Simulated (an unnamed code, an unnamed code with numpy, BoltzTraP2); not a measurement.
# Band extrema and thermoelectric coefficients of Ba2SO (invented, alpha-NaFeO2 type), part 4 of 4

Wanted: the gap, valleys, effective masses and constant-relaxation-time transport of Ba2SO (invented, alpha-NaFeO2 type).

unnamed code; DFT PBE, scalar-relativistic, plane waves, PAW.

So far, hole density-of-states mass at 300 K (m_e): step 8 (Boltzmann transport at constant relaxation time) 2.53.

## (9) BoltzTraP2 (continued)

Resolved: 1.6 or more steps of the interpolation mesh to the thermal or Fermi wavevector, and some 400 points in the thermal shell; interpolated between the rows of .condtens and .halltens to the stated doping; y agrees with x. Transport, by row:

| T (K) | doping (cm^-3, + holes) | mu - E_VBM (eV) | S x (uV/K) | S z (uV/K) | sigma/tau x (1/(Ω m s)) | sigma/tau z (1/(Ω m s)) | kappa_e/tau x (W/(m K s)) | kappa_e/tau z (W/(m K s)) | R_H xyz, B along z (cm³/C) | resolved by the mesh |
| --- | --- | --- | --- | --- | --- | --- | --- | --- | --- | --- |
| 300 | -1.00e21 | 2.41 | -37.2 | -37.4 | 5.41e19 | 5.00e19 | 3.81e14 | 3.56e14 | -0.00545 | yes |
| 300 | -3.00e20 | 2.248 | -78.2 | -78.3 | 1.71e19 | 1.56e19 | 1.13e14 | 1.04e14 | -0.0181 | yes |
| 300 | -1.00e20 | 2.173 | -139.8 | -140 | 5.77e18 | 5.25e18 | 3.56e13 | 3.27e13 | -0.0546 | yes |
| 300 | -3.00e19 | 2.124 | -228 | -227.7 | 1.75e18 | 1.60e18 | 1.02e13 | 9.33e12 | -0.182 | yes |
| 300 | -1.00e19 | 2.09 | -317.5 | -317.1 | 5.88e17 | 5.36e17 | 3.33e12 | 3.05e12 | -0.544 | yes |
| 300 | -1.00e18 | 2.028 | -513.5 | -513 | 5.90e16 | 5.38e16 | 3.29e11 | 3.02e11 | -5.43 | yes |
| 300 | 1.00e18 | 0.1198 | 646 | 646 | 2.75e16 | 1.86e16 | 1.97e11 | 1.46e11 | 5.51 | yes |
| 300 | 1.00e19 | 0.0596 | 449.1 | 449.6 | 2.74e17 | 1.85e17 | 1.98e12 | 1.47e12 | 0.548 | yes |
| 300 | 3.00e19 | 0.0299 | 357.5 | 359 | 8.19e17 | 5.50e17 | 5.92e12 | 4.38e12 | 0.181 | yes |
| 300 | 1.00e20 | -0.0056 | 263.9 | 267.7 | 2.68e18 | 1.79e18 | 1.95e13 | 1.43e13 | 0.0526 | yes |
| 300 | 3.00e20 | -0.0439 | 192.4 | 199.3 | 7.72e18 | 5.17e18 | 5.50e13 | 4.04e13 | 0.0161 | yes |
| 300 | 1.00e21 | -0.097 | 129.4 | 139.9 | 2.37e19 | 1.63e19 | 1.53e14 | 1.18e14 | 0.00384 | yes |
| 600 | -1.00e21 | 2.403 | -70.7 | -72.2 | 5.34e19 | 4.96e19 | 7.16e14 | 6.70e14 | -0.00547 | yes |
| 600 | -3.00e20 | 2.232 | -137 | -138.1 | 1.68e19 | 1.54e19 | 2.04e14 | 1.89e14 | -0.0182 | yes |
| 600 | -1.00e20 | 2.14 | -217.2 | -218 | 5.68e18 | 5.19e18 | 6.53e13 | 6.04e13 | -0.0546 | yes |
| 600 | -3.00e19 | 2.064 | -315 | -315.7 | 1.71e18 | 1.56e18 | 1.92e13 | 1.77e13 | -0.182 | yes |
| 600 | -1.00e19 | 2.004 | -407.9 | -408.5 | 5.72e17 | 5.23e17 | 6.36e12 | 5.87e12 | -0.546 | yes |
| 600 | -1.00e18 | 1.883 | -605.5 | -606 | 5.73e16 | 5.23e16 | 6.33e11 | 5.84e11 | -5.46 | yes |
| 600 | 1.00e18 | 0.3212 | 785.8 | 806.8 | 2.15e16 | 1.58e16 | 2.53e11 | 2.20e11 | 4.24 | yes |
| 600 | 1.00e19 | 0.202 | 587.7 | 608.9 | 2.15e17 | 1.58e17 | 2.54e12 | 2.20e12 | 0.423 | yes |
| 600 | 3.00e19 | 0.1447 | 493.7 | 514.9 | 6.43e17 | 4.74e17 | 7.59e12 | 6.58e12 | 0.14 | yes |
| 600 | 1.00e20 | 0.081 | 392 | 413.5 | 2.13e18 | 1.57e18 | 2.50e13 | 2.17e13 | 0.0414 | yes |
| 600 | 3.00e20 | 0.0204 | 302.7 | 324.8 | 6.25e18 | 4.67e18 | 7.27e13 | 6.31e13 | 0.0132 | yes |
| 600 | 1.00e21 | -0.0533 | 212.5 | 235.7 | 1.96e19 | 1.51e19 | 2.24e14 | 1.95e14 | 0.0035 | yes |
| 900 | -1.00e21 | 2.389 | -101 | -103.5 | 5.26e19 | 4.91e19 | 9.94e14 | 9.48e14 | -0.00548 | yes |
| 900 | -3.00e20 | 2.204 | -180.4 | -182.2 | 1.65e19 | 1.52e19 | 2.86e14 | 2.69e14 | -0.0182 | yes |
| 900 | -1.00e20 | 2.089 | -266.5 | -268.2 | 5.56e18 | 5.11e18 | 9.31e13 | 8.73e13 | -0.0547 | yes |
| 900 | -3.00e19 | 1.985 | -367.1 | -368.6 | 1.68e18 | 1.54e18 | 2.76e13 | 2.59e13 | -0.182 | yes |
| 900 | -1.00e19 | 1.897 | -460.8 | -462.3 | 5.59e17 | 5.13e17 | 9.17e12 | 8.60e12 | -0.546 | yes |
| 900 | -1.00e18 | 1.717 | -658.7 | -660.2 | 5.60e16 | 5.13e16 | 9.14e11 | 8.55e11 | -5.47 | yes |
| 900 | 1.00e18 | 0.5577 | 855.7 | 878 | 1.70e16 | 1.40e16 | 2.45e11 | 2.12e11 | 3.74 | yes |
| 900 | 1.00e19 | 0.379 | 657.4 | 679.7 | 1.70e17 | 1.40e17 | 2.46e12 | 2.13e12 | 0.374 | yes |
| 900 | 3.00e19 | 0.2936 | 562.9 | 585.2 | 5.09e17 | 4.18e17 | 7.36e12 | 6.38e12 | 0.124 | yes |
| 900 | 1.00e20 | 0.1994 | 459.9 | 482.1 | 1.69e18 | 1.39e18 | 2.44e13 | 2.11e13 | 0.037 | yes |
| 900 | 3.00e20 | 0.1121 | 367.1 | 389.2 | 5.01e18 | 4.15e18 | 7.21e13 | 6.24e13 | 0.0121 | yes |
| 900 | 1.00e21 | 0.0117 | 269.1 | 290.5 | 1.61e19 | 1.36e19 | 2.30e14 | 1.99e14 | 0.00341 | yes |

Where its mesh resolves the carriers it lies within 2 µV/K of the own sums, in the mean over directions.

## (10) Outcome

| Property | Result |
| --- | --- |
| gap | 2.118 eV, indirect |
| valence-band maximum | Γ |
| conduction-band minimum | F |
| electron masses (mₑ) | 0.345, 0.39, 1.36 |
| electron valleys | 3 |
| hole masses along [100], from the top branch down (mₑ) | 1.58, 0.361 |
| hole masses along [001], from the top branch down (mₑ) | 1.16, 1.16 |
| Seebeck coefficient at 300 K, n-type 1e19 cm⁻³ (x, y, z) | -319, -319, -320 µV/K |
| Seebeck coefficient at 300 K, p-type 1e19 cm⁻³ (x, y, z) | 449, 449, 452 µV/K |

What this shows: Ba2SO (invented, alpha-NaFeO2 type) has an indirect gap of 2.12 eV at this level, from Γ to F, with conductivity masses of 0.48 mₑ (from the curvature) for electrons and 1.1 mₑ (thermal average) for holes. The conduction valley is strongly anisotropic: its heaviest mass is 3.9 times its lightest. The valence top is 2-fold degenerate, so holes have several branches whose masses depend on direction. At 1e20 cm⁻³ and 300 K the power factor over τ is larger for holes, by a factor of 1.5; equal relaxation times are assumed, which favours heavy bands. BoltzTraP2 and the finer own interpolation differ by 0 µV/K in the median over 36 shared points, 2 at most. Between 1e17 and 1e18 cm⁻³ the Seebeck coefficient of holes falls by 198 µV/K, the (k/e) ln 10 = 198 µV/K a decade of a non-degenerate gas. At 300 K and 1e18 cm⁻³ the holes give a Lorenz number of 2.43e-8 V²/K², against 1.86e-8 for one parabolic band: non-parabolic or further bands raise it, and so does an edge that the interpolation resolves poorly, so the value is rough. Semilocal functionals usually give gaps that are too small, and light masses that are too light along with them. Spin–orbit coupling is left out, which can shift and split bands of the heavier elements. The structure was built on a prototype and is not known to exist; its stability against other structures was not tested. Heavy hole masses rest on level differences of a few meV, which the changing plane-wave count disturbs at this cutoff; they can be off by a quarter.

Wall times in the study that this comes from, which may hold more runs than are used here (Ba2SO, 4 atoms), all on 2 threads of AMD EPYC 9R45 (Zen 5), shared host:

| program | run | level | k-mesh | cutoff | dense mesh | runs | wall time |
| --- | --- | --- | --- | --- | --- | --- | --- |
| unnamed code | SCF | PBE | 6×6×6 | 420 eV | – | 3 | 0.78 to 18 s each |
| unnamed code | cell relaxation | PBE | 6×6×6 to 9×9×9 | 420 eV | – | 3 | 3.1 to 8.3 s each |
| unnamed code | SCF, dense-mesh levels and bands, from a saved state | PBE | 9×9×9 | 420 eV | 18×18×18 | 1 | 9.5 s |
| unnamed code | SCF and states at listed k-points, from a saved state | PBE | 9×9×9 | 420 eV | – | 1 | 4.3 s |
| BoltzTraP2 | BoltzTraP2 interpolation and integration | PBE | – | – | 18×18×18 | 1 | 4 s |
| unnamed code | relaxation of atoms and states at listed k-points | PBE | 6×6×6 | 420 eV | – | 6 | 2.7 to 6.5 s each |
| unnamed code | DFPT phonons | PBE | 9×9×9 | 420 eV | – | 1 | 2.2 min |
| unnamed code | SCF | PBE, spin-orbit | 9×9×9 | 420 eV | – | 1 | 13 s |
| unnamed code | SCF, dense-mesh levels and bands, from a saved state | PBE, spin-orbit | 9×9×9 | 420 eV | 18×18×18 | 1 | 2.1 min |
| unnamed code | SCF and states at listed k-points, from a saved state | PBE, spin-orbit | 9×9×9 | 420 eV | – | 1 | 46 s |
| BoltzTraP2 | BoltzTraP2 interpolation and integration | PBE, spin-orbit | – | – | 18×18×18 | 1 | 7.6 s |
| unnamed code | SCF | BLYP | 9×9×9 | 420 eV | – | 1 | 2.2 s |
| unnamed code | SCF, dense-mesh levels and bands, from a saved state | BLYP | 9×9×9 | 420 eV | 18×18×18 | 1 | 10 s |
| unnamed code | SCF and states at listed k-points, from a saved state | BLYP | 9×9×9 | 420 eV | – | 1 | 4.8 s |
| BoltzTraP2 | BoltzTraP2 interpolation and integration | BLYP | – | – | 18×18×18 | 1 | 4.4 s |

[Hosts, paths, dates, database ids (printed as entryN), source tags and the programs' standing remarks are cut or masked in the printed files.]
